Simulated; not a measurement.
# Thickness series of a ZrN/WSe2/HfN junction, part 4 of 6

Aim: the conductance of ZrN/WSe2/HfN junctions as the barrier thickens. The lower electrode is ZrN rock salt(111), the upper one HfN rock salt(111); the barrier is WSe2 2H layers (two layers in the relaxed core). In the first transport cell, after relaxation, the nearest pair of electrode and barrier is Zr–Se at 2.71 Å, along the normal, at the lower face and Hf–Se at 2.67 Å, along the normal, at the upper one. All share a net of side 3.253 Å, which strains the lower electrode by +0.0 %, the upper one by +1.6 % and the barrier by -1.4 %, against typed lattice constants near PBE's. The first steps treat the bulk electrodes alone.

PBE+D3(BJ) DFT, plane waves, PAW files (the session's first sound run).

So far, transmission at the Fermi level (a spin, zone mean): step 5 (T(E) of the junction) 0.0986. Also channels of the lower lead: step 5 1.38.

### 6. Conductance on a fine mesh, 36 atoms

Level of this step: PBE DFT, plane waves, PAW files; ballistic transmission by layer matching between semi-infinite leads.

The conductance needs T(E) within ten thermal energies of the Fermi level, on steps under 1.5 kT, and a finer mesh (30×30), since the current can rest on few wavevectors.

Input file input.yaml:

```yaml
crystal:
  lattice:
    - [3.253, 0.0, 0.0]
    - [-1.6265, 2.8171806385, 0.0]
    - [0.0, 0.0, 65.0411188461]
  atoms:
    - { symbol: Zr, position: [0.33333333, 0.66666667, 0.1076242249] }
    - { symbol: "N", position: [0.66666667, 0.33333333, 0.1277045358] }
    - { symbol: Zr, position: [0.0, 0.0, 0.1477848467] }
    - { symbol: "N", position: [0.33333333, 0.66666667, 0.1678651577] }
    - { symbol: Zr, position: [0.66666667, 0.33333333, 0.1879454686] }
    - { symbol: "N", position: [0.0, 0.0, 0.2080257795] }
    - { symbol: Zr, position: [0.33333333, 0.66666667, 0.2281060904] }
    - { symbol: "N", position: [0.66666667, 0.33333333, 0.2481864014] }
    - { symbol: Zr, position: [0.0, 0.0, 0.2682667123] }
    - { symbol: "N", position: [0.33333333, 0.66666667, 0.2883470232] }
    - { symbol: Zr, position: [0.66666667, 0.33333333, 0.3084273342] }
    - { symbol: "N", position: [0.0, 0.0, 0.3285076451] }
    - { symbol: Zr, position: [0.33333333, 0.66666667, 0.348587956] }
    - { symbol: "N", position: [0.66666667, 0.33333333, 0.368668267] }
    - { symbol: Zr, position: [0.0, 0.0, 0.3851184511] }
    - { symbol: Se, position: [0.0, 0.0, 0.4268245165] }
    - { symbol: W, position: [0.66666667, 0.33333333, 0.453252319] }
    - { symbol: Se, position: [0.0, 0.0, 0.4793276355] }
    - { symbol: Se, position: [0.66666667, 0.33333333, 0.5257292462] }
    - { symbol: W, position: [0.0, 0.0, 0.5518127172] }
    - { symbol: Se, position: [0.66666667, 0.33333333, 0.5782042375] }
    - { symbol: Hf, position: [0.66666667, 0.33333333, 0.6193063461] }
    - { symbol: "N", position: [0.0, 0.0, 0.6357459487] }
    - { symbol: Hf, position: [0.33333333, 0.66666667, 0.6554867046] }
    - { symbol: "N", position: [0.66666667, 0.33333333, 0.6752274604] }
    - { symbol: Hf, position: [0.0, 0.0, 0.6949682163] }
    - { symbol: "N", position: [0.33333333, 0.66666667, 0.7147089722] }
    - { symbol: Hf, position: [0.66666667, 0.33333333, 0.7344497281] }
    - { symbol: "N", position: [0.0, 0.0, 0.754190484] }
    - { symbol: Hf, position: [0.33333333, 0.66666667, 0.7739312399] }
    - { symbol: "N", position: [0.66666667, 0.33333333, 0.7936719957] }
    - { symbol: Hf, position: [0.0, 0.0, 0.8134127516] }
    - { symbol: "N", position: [0.33333333, 0.66666667, 0.8331535075] }
    - { symbol: Hf, position: [0.66666667, 0.33333333, 0.8528942634] }
    - { symbol: "N", position: [0.0, 0.0, 0.8726350193] }
    - { symbol: Hf, position: [0.33333333, 0.66666667, 0.8923757751] }
kpoints:
  mp_grid: { grid: [12, 12, 1] }
scf:
  occupations: { method: fermi_dirac, width: 0.1 }
  max_iter: 150
hamiltonian:
  xc: pbe
output:
  transmission:
    kmesh: [30, 30]
    e_range: [-0.26, 0.27]
    de: 0.0375
    leads: [[6, 8], [28, 30]]
```

Command:

```
> dft run input.yaml --threads 4 --pin off --max-ram 10240MiB --backend cpu --events-out ev --progress --plain --runs-dir out
```

Numbers of over 12 decimals in the logs are rounded to 6 here.

What it wrote:

```text
[...]
Crystal: 36 atoms, lattice volume = 596.056 Å³
Basis set: ecut = 420 eV, 11869 PW (Γ)
Bands: 280, of which v1, the nominal top of the filled ones, is band 233 counted from 1 (232 counted from 0)
Symmetry: 6 space group operations
[...]
k-points: 19 of 144 (time reversal used)
[...]
SCF iter   1: F=—  HF=-207311.300028 eV  |F-HF|=—  |Δ(HF+E_count)|=         —  Δρ=1.08e-2  dr2=1.28e2  ethr=1.77e-3  ⟨swp⟩=6.9  Hψ=20430  notcnv=0  defer=69
[...]
SCF iter  12: F=-207310.861372 eV  HF=-207310.861372 eV  |F-HF|=2.72e-8  |Δ(HF+E_count)|=   2.50e-9  Δρ=8.46e-7  dr2=3.22e-8  ethr=2.15e-11  ⟨swp⟩=14.5  Hψ=20225  notcnv=0
SCF 1 converged in 12 iterations: F = -207310.861372 eV  dr2 = 3.22e-8
[...]
transmission: 476 of 4732 steps passed
transmission: 952 of 4732 steps passed
[...]
transmission: 4732 of 4732 steps passed
SCF converged after 12 iterations
Free energy (F): -207310.861372 eV
[...]
Internal energy: -207310.357850 eV  (E = F + TS)
E sigma→0 (E₀):  -207310.609611 eV
Entropy (-TS):   -0.503522 eV (-13.987 meV/atom)
Fermi energy:    14.817313 eV
[...]
--- Band table (eV; the first three rows and the last of 19) ---
  k-point 0: bands = [... 229 lower, 14.6769, 14.6769, 14.7012, 14.7012, 14.7650, 14.7888, 14.8815, 15.0316, ... 43 higher]
  k-point 1: bands = [... 229 lower, 14.5937, 14.6429, 14.6785, 14.8187, 14.8442, 14.8922, 14.9474, 14.9532, ... 43 higher]
  k-point 2: bands = [... 229 lower, 14.2805, 14.5432, 14.5800, 14.9508, 14.9771, 15.0723, 15.1246, 15.2592, ... 43 higher]
  k-point 18: bands = [... 229 lower, 14.8675, 15.2396, 15.2438, 15.3595, 15.4125, 15.4735, 15.4882, 15.5737, ... 43 higher]
--- Transmission ---
  basis      : 85 plane waves across, 52 finite elements along
  points     : 91, standing for a mesh of 30 x 30
  filling    : by the input's occupations and mesh, since the crystals that have channels conduct as metals do. If one of these is a semiconductor, that mesh has misplaced its level
[...]
filled         : 13.2 meV under the level at which it is neutral
    channels       : 1.373333e0 a spin
    conductance    : 1.1590e15 S/m² at 300 K; may be off by some 0.0 % by where its bands' edges are placed, 2.5 % from the k-mesh, 0.5 % from the distance to neutral
    slowest decay  : 0.2910 /Å at (0.3333, 0.3333)
[...]
filled         : 11.7 meV under the level at which it is neutral
    channels       : 1.373333e0 a spin
[...]
slowest decay  : 0.2450 /Å at (0.3333, 0.3333)
  junction   : crystal 0 to crystal 1, 17.31 to 47.64 Å
    transmission   : 1.008041e-1 a spin
    conductance    : 8.5045e13 S/m² at 300 K (8.3174e13 on every other point, 8.5678e13 on every other energy)
    error estimate : 0.7 % from the energy spacing and 0.0 % from band edges of the leads and from resonances (wavevectors taken as independent; lower de), 7.4 % from the k-mesh, 49.8 % from the steps of its leads' Hamiltonians or their offsets (lay more layers), 0.3 % from the distance to neutral
    resistance     : 1.0893e-2 Ω µm² beyond half of each lead's own
```

It took 6.1 min on 4 threads of Arm Neoverse V1, shared host; peak memory 4.8 GiB; 23 min of CPU time.

Numbers from this step:

* transmission at the Fermi level (a spin, zone mean): 0.1008
* channels of the lower lead: 1.373
* channels of the upper lead: 1.373
* ballistic conductance of the lower lead: 1.16e15 S/m²
* ballistic conductance of the upper lead: 1.15e15 S/m²
* junction conductance: 8.50e13 S/m²
* error estimates by source, in the log's order: 0.7, 0, 7.4, 49.8, 0.3 %
* resistance-area product beyond the leads: 0.01089 Ω um²

One spin. Transmission, zone mean against energy, zero at the Fermi level:

```tsv
energy (eV)	transmission, zone mean
-0.260	0.0460
-0.223	0.0529
-0.185	0.0635
-0.147	0.0744
-0.110	0.0845
-0.072	0.0935
-0.035	0.100
0.003	0.101
0.040	0.102
0.077	0.0971
0.115	0.0934
0.152	0.0938
0.190	0.0840
0.228	0.0806
0.265	0.0817
```

One spin. Table of open channels, zone mean by energy, zero at the Fermi level:

```tsv
energy (eV)	lower lead	upper lead
-0.260	1.23	1.25
-0.223	1.27	1.27
-0.185	1.27	1.26
-0.147	1.27	1.29
-0.110	1.27	1.31
-0.072	1.31	1.33
-0.035	1.35	1.35
0.003	1.37	1.37
0.040	1.39	1.38
0.077	1.41	1.38
0.115	1.45	1.39
0.152	1.45	1.41
0.190	1.45	1.41
0.228	1.49	1.43
0.265	1.5	1.47
```

Transmission over k1 and k2. At 0.0025 eV from the Fermi level; zeros and values more than six decades under the largest are shown at that floor.

log10 of the mean of each cell. Values, 12 rows by 16 columns:
```
-3.1 -3.3 -3.1 -1.7 -0.6 -0.7 -2.6 -3.2 -3.5 -1.8 -0.7 -1.1 -2.0 -2.0 -0.8 -0.8
-2.7 -3.1 -3.1 -2.6 -0.5 -0.3 -0.7 -2.8 -3.2 -3.0 -1.5 -1.2 -1.6 -2.2 -1.2 -1.3
-1.5 -1.0 -1.2 -2.0 -1.4 -0.4 -0.3 -1.4 -2.4 -1.8 -1.0 -1.0 -1.8 -2.1 -1.6 -2.3
-1.5 -0.4 -0.3 -0.5 -1.0 -1.2 -0.6 -1.1 -1.9 -0.7 -0.3 -0.3 -0.8 -2.1 -0.8 -1.1
-2.7 -2.5 -0.8 -0.4 -0.4 -1.0 -2.7 -3.2 -2.0 -0.7 -0.3 -0.5 -1.2 -2.8 -1.5 -0.9
-3.5 -3.3 -2.9 -2.0 -1.4 -1.5 -2.8 -5.1 -4.7 -2.6 -1.3 -1.6 -2.3 -2.9 -3.2 -3.5
-2.3 -2.2 -3.1 -2.7 -1.4 -0.8 -0.9 -2.6 -3.9 -3.8 -2.0 -0.8 -0.9 -1.4 -2.9 -3.2
-1.6 -0.6 -1.6 -1.9 -0.5 -0.3 -0.3 -1.1 -1.9 -2.0 -1.7 -0.7 -0.3 -0.3 -0.6 -1.7
-2.0 -1.2 -1.3 -1.9 -0.7 -0.4 -0.6 -1.6 -1.9 -0.5 -0.5 -1.3 -1.3 -0.6 -0.4 -0.7
-2.3 -2.4 -2.2 -2.5 -2.1 -1.8 -2.5 -2.8 -2.6 -0.9 -0.3 -0.5 -1.7 -2.7 -2.4 -1.8
-1.6 -0.6 -1.2 -2.1 -1.1 -0.8 -1.2 -3.2 -3.2 -2.7 -0.6 -0.3 -0.9 -3.0 -3.2 -3.1
-2.4 -1.0 -1.6 -2.3 -1.9 -1.2 -1.2 -3.4 -3.7 -2.8 -2.1 -1.0 -1.2 -2.8 -2.7 -3.4
```
Columns: k1 (b1) from -0.5 to 0.467; rows upwards: k2 (b2) from -0.5 to 0.467.

G = 8.5e13 S/m² (1/G = 0.0118 Ω µm²). The largest error estimate is 50 %, from the leads' potential steps. In the worse lead the potential repeats within 48 meV, which the program flags as too much for a lead, so G carries that doubt. By hand, Landauer's formula with T at one energy: G = (e²/h) ΣT / A = 3.874e-5 S × 0.202 / 9.164 Å² = 8.5e13 S/m², with T summed over both spins. The printed value averages T over the Fermi window and is 1.00 times this.

### 7. Conductance on a fine mesh, atomic planes in the barrier 12, gap between the electrodes 28.1 Å

System of this step: ZrN/WSe2/HfN. The cell holds 42 atoms: 8 Zr, 14 N, 8 Se, 4 W and 8 Hf. Cell: a = 3.253 Å, b = 3.253 Å, c = 77.907 Å, α = 90.0°, β = 90.0°, γ = 120.0°. Regions: left electrode, 15 atoms (8 Zr and 7 N); barrier, 12 atoms (8 Se and 4 W); right electrode, 15 atoms (8 Hf and 7 N). Vacuum lies along c.

Barrier layers are added or taken out in the middle, and the relaxed faces stay.

Input file input.yaml:

```yaml
crystal:
  lattice:
    - [3.253, 0.0, 0.0]
    - [-1.6265, 2.8171806385, 0.0]
    - [0.0, 0.0, 77.9068674065]
  atoms:
    - { symbol: Zr, position: [0.33333333, 0.66666667, 0.0898508724] }
    - { symbol: "N", position: [0.66666667, 0.33333333, 0.106615067] }
    - { symbol: Zr, position: [0.0, 0.0, 0.1233792617] }
    - { symbol: "N", position: [0.33333333, 0.66666667, 0.1401434563] }
    - { symbol: Zr, position: [0.66666667, 0.33333333, 0.156907651] }
    - { symbol: "N", position: [0.0, 0.0, 0.1736718456] }
    - { symbol: Zr, position: [0.33333333, 0.66666667, 0.1904360403] }
    - { symbol: "N", position: [0.66666667, 0.33333333, 0.2072002349] }
    - { symbol: Zr, position: [0.0, 0.0, 0.2239644296] }
    - { symbol: "N", position: [0.33333333, 0.66666667, 0.2407286242] }
    - { symbol: Zr, position: [0.66666667, 0.33333333, 0.2574928189] }
    - { symbol: "N", position: [0.0, 0.0, 0.2742570135] }
    - { symbol: Zr, position: [0.33333333, 0.66666667, 0.2910212082] }
    - { symbol: "N", position: [0.66666667, 0.33333333, 0.3077854028] }
    - { symbol: Zr, position: [0.0, 0.0, 0.3215189596] }
    - { symbol: Se, position: [0.0, 0.0, 0.3563375737] }
    - { symbol: W, position: [0.66666667, 0.33333333, 0.3784010181] }
    - { symbol: Se, position: [0.0, 0.0, 0.4001701871] }
    - { symbol: Se, position: [0.66666667, 0.33333333, 0.4389089117] }
    - { symbol: W, position: [0.0, 0.0, 0.4606848884] }
    - { symbol: Se, position: [0.66666667, 0.33333333, 0.4827180425] }
    - { symbol: Se, position: [0.0, 0.0, 0.5214802497] }
    - { symbol: W, position: [0.66666667, 0.33333333, 0.5435436941] }
    - { symbol: Se, position: [0.0, 0.0, 0.5653128631] }
    - { symbol: Se, position: [0.66666667, 0.33333333, 0.6040515877] }
    - { symbol: W, position: [0.0, 0.0, 0.6258275644] }
    - { symbol: Se, position: [0.66666667, 0.33333333, 0.6478607184] }
    - { symbol: Hf, position: [0.66666667, 0.33333333, 0.6821751148] }
    - { symbol: "N", position: [0.0, 0.0, 0.6958998375] }
    - { symbol: Hf, position: [0.33333333, 0.66666667, 0.7123805521] }
    - { symbol: "N", position: [0.66666667, 0.33333333, 0.7288612667] }
    - { symbol: Hf, position: [0.0, 0.0, 0.7453419813] }
    - { symbol: "N", position: [0.33333333, 0.66666667, 0.761822696] }
    - { symbol: Hf, position: [0.66666667, 0.33333333, 0.7783034106] }
    - { symbol: "N", position: [0.0, 0.0, 0.7947841252] }
    - { symbol: Hf, position: [0.33333333, 0.66666667, 0.8112648399] }
    - { symbol: "N", position: [0.66666667, 0.33333333, 0.8277455545] }
    - { symbol: Hf, position: [0.0, 0.0, 0.8442262691] }
    - { symbol: "N", position: [0.33333333, 0.66666667, 0.8607069837] }
    - { symbol: Hf, position: [0.66666667, 0.33333333, 0.8771876984] }
    - { symbol: "N", position: [0.0, 0.0, 0.893668413] }
    - { symbol: Hf, position: [0.33333333, 0.66666667, 0.9101491276] }
kpoints:
  mp_grid: { grid: [12, 12, 1] }
scf:
  occupations: { method: fermi_dirac, width: 0.1 }
  max_iter: 150
hamiltonian:
  xc: pbe
output:
  transmission:
    kmesh: [30, 30]
    e_range: [-0.26, 0.27]
    de: 0.0375
    leads: [[6, 8], [34, 36]]
```

What it wrote:

```text
[...]
Crystal: 42 atoms, lattice volume = 713.961 Å³
Basis set: ecut = 420 eV, 14229 PW (Γ)
Bands: 335, of which v1, the nominal top of the filled ones, is band 279 counted from 1 (278 counted from 0)
Symmetry: 6 space group operations
[...]
k-points: 19 of 144 (time reversal used)
[...]
SCF iter   1: F=—  HF=-249960.416583 eV  |F-HF|=—  |Δ(HF+E_count)|=         —  Δρ=1.01e-2  dr2=1.37e2  ethr=1.77e-3  ⟨swp⟩=7.2  Hψ=24420  notcnv=0  defer=81
[...]
SCF iter  17: F=-249959.969497 eV  HF=-249959.969497 eV  |F-HF|=1.84e-8  |Δ(HF+E_count)|=   5.34e-8  Δρ=5.85e-7  dr2=2.01e-8  ethr=1.79e-11  ⟨swp⟩=1.2  Hψ=15320  notcnv=0
SCF 1 converged in 17 iterations: F = -249959.969497 eV  dr2 = 2.01e-8
[...]
transmission: 638 of 6370 steps passed
transmission: 1276 of 6370 steps passed
[...]
transmission: 6370 of 6370 steps passed
SCF converged after 17 iterations
Free energy (F): -249959.969497 eV
[...]
Internal energy: -249959.463345 eV  (E = F + TS)
E sigma→0 (E₀):  -249959.716421 eV
Entropy (-TS):   -0.506152 eV (-12.051 meV/atom)
Fermi energy:    14.678031 eV
[...]
--- Band table (eV; the first three rows and the last of 19) ---
  k-point 0: bands = [... 275 lower, 14.5377, 14.5377, 14.5619, 14.5619, 14.6258, 14.6496, 14.7422, 14.8924, ... 52 higher]
  k-point 1: bands = [... 275 lower, 14.4544, 14.5037, 14.5393, 14.6795, 14.7050, 14.7529, 14.8083, 14.8141, ... 52 higher]
  k-point 2: bands = [... 275 lower, 14.1413, 14.4151, 14.4332, 14.8144, 14.8360, 14.9330, 14.9854, 15.1202, ... 52 higher]
  k-point 18: bands = [... 275 lower, 14.7284, 15.1003, 15.1046, 15.2209, 15.2731, 15.3344, 15.3490, 15.4345, ... 52 higher]
--- Transmission ---
  basis      : 85 plane waves across, 70 finite elements along
  points     : 91, standing for a mesh of 30 x 30
[...]
filled         : 13.3 meV under the level at which it is neutral
    channels       : 1.373333e0 a spin
[...]
slowest decay  : 0.2910 /Å at (0.3333, 0.3333)
[...]
filled         : 11.7 meV under the level at which it is neutral
    channels       : 1.373333e0 a spin
[...]
slowest decay  : 0.2451 /Å at (0.3333, 0.3333)
  junction   : crystal 0 to crystal 1, 17.31 to 60.50 Å
    transmission   : 7.962398e-4 a spin
[...]
resistance     : 1.4972e0 Ω µm² beyond half of each lead's own
```

It took 12 min on 4 threads; peak memory 6.2 GiB; 45 min of CPU time.

This step gave:

| Quantity | Value |
| --- | --- |
| free energy | -249959.9695 eV |
| Fermi energy | 14.68 eV |
| transmission at the Fermi level (a spin, zone mean) | 7.96e-4 |
| potential step in the upper lead | 47.8 meV |
| junction conductance | 6.68e11 S/m² |
| error estimates by source, in the log's order | 0, 0, 10.5, 35.2, 4 % |
| resistance-area product beyond the leads | 1.497 Ω um² |

One spin. Transmission, zone mean against energy, zero at the Fermi level:

```tsv
energy (eV)	transmission, zone mean
-0.260	1.3e-4
-0.223	1.9e-4
-0.185	2.7e-4
-0.147	3.8e-4
-0.110	4.9e-4
-0.072	6.0e-4
-0.035	7.1e-4
0.003	8.0e-4
0.040	9.2e-4
0.077	9.5e-4
0.115	0.00101
0.152	0.00112
0.190	0.00118
0.228	0.00132
0.265	0.00154
```

One spin. Table of open channels, zone mean by energy, zero at the Fermi level:

(Unchanged from step 6.)

Transmission over k1 and k2. At 0.0025 eV from the Fermi level; zeros and values more than six decades under the largest are shown at that floor.

log10 of the mean of each cell; the least values stand at a floor. Values, 12 rows by 16 columns:
```
-7.3 -7.4 -6.9 -4.5 -2.8 -2.8 -5.4 -7.2 -7.6 -6.3 -4.6 -4.5 -5.1 -5.2 -4.4 -4.7
-6.6 -6.9 -6.6 -5.2 -2.5 -2.1 -2.7 -5.6 -6.7 -6.8 -5.3 -4.5 -4.5 -5.1 -4.3 -4.9
-4.4 -3.2 -3.2 -4.3 -3.5 -2.5 -2.4 -3.8 -5.0 -4.1 -3.1 -3.3 -4.8 -5.0 -4.5 -5.6
-4.4 -2.5 -2.1 -2.4 -3.2 -3.7 -3.1 -3.9 -4.6 -2.8 -2.2 -2.2 -3.1 -5.4 -4.2 -4.8
-6.8 -5.1 -2.7 -2.4 -2.7 -3.9 -6.5 -7.3 -5.3 -3.2 -2.5 -2.4 -3.3 -6.1 -5.6 -4.9
-7.7 -7.2 -5.9 -4.4 -3.9 -4.4 -6.6 -8.0 -8.0 -6.1 -4.0 -4.0 -4.8 -6.0 -7.2 -7.6
-6.8 -6.7 -6.9 -5.4 -3.6 -3.0 -3.5 -6.0 -8.0 -8.0 -5.3 -3.4 -3.1 -3.5 -5.7 -7.1
-5.8 -4.4 -5.3 -4.5 -2.4 -2.2 -2.5 -3.7 -5.2 -5.4 -5.0 -3.2 -2.4 -2.2 -2.5 -4.4
-5.3 -4.4 -4.4 -5.0 -2.8 -2.3 -2.6 -3.9 -4.5 -3.0 -2.8 -3.6 -3.4 -2.5 -2.3 -3.0
-5.6 -5.4 -5.0 -5.4 -5.2 -4.5 -5.2 -5.6 -5.2 -3.0 -2.2 -2.4 -4.0 -5.5 -5.0 -4.5
-5.8 -4.2 -4.3 -4.9 -4.2 -4.3 -5.2 -7.3 -7.0 -5.4 -2.5 -2.2 -3.0 -6.1 -7.2 -7.2
-6.9 -4.9 -5.3 -5.5 -5.2 -4.9 -5.2 -7.6 -7.8 -7.0 -4.8 -3.4 -3.7 -6.2 -6.9 -7.6
```
Columns: k1 (b1) from -0.5 to 0.467; rows upwards: k2 (b2) from -0.5 to 0.467.

G = 6.7e11 S/m² (1/G = 1.50 Ω µm²), 0.0078 times the step before of this kind. The largest error estimate is 35 %, from the leads' potential steps. In the worse lead the potential repeats within 48 meV, which the program flags as too much for a lead, so G carries that doubt.

### 8. Fit against thickness

This step: Fit of the logarithm of the conductance against the barrier's thickness, from PBE DFT, plane waves, PAW files.

No new run: the transmissions are set side by side. Too few thicknesses, or no steady fall, allow no fit.

(Part 4 of 6 ends here.)

[Logs are printed without paths, hosts, clocks, repeated set-up lines and the standing remarks that a program may print on its own settings, such as how far it seeks lower states.]

[Hosts, paths, dates, database ids (printed as entryN), source tags and the programs' standing remarks are cut or masked in the printed files.]
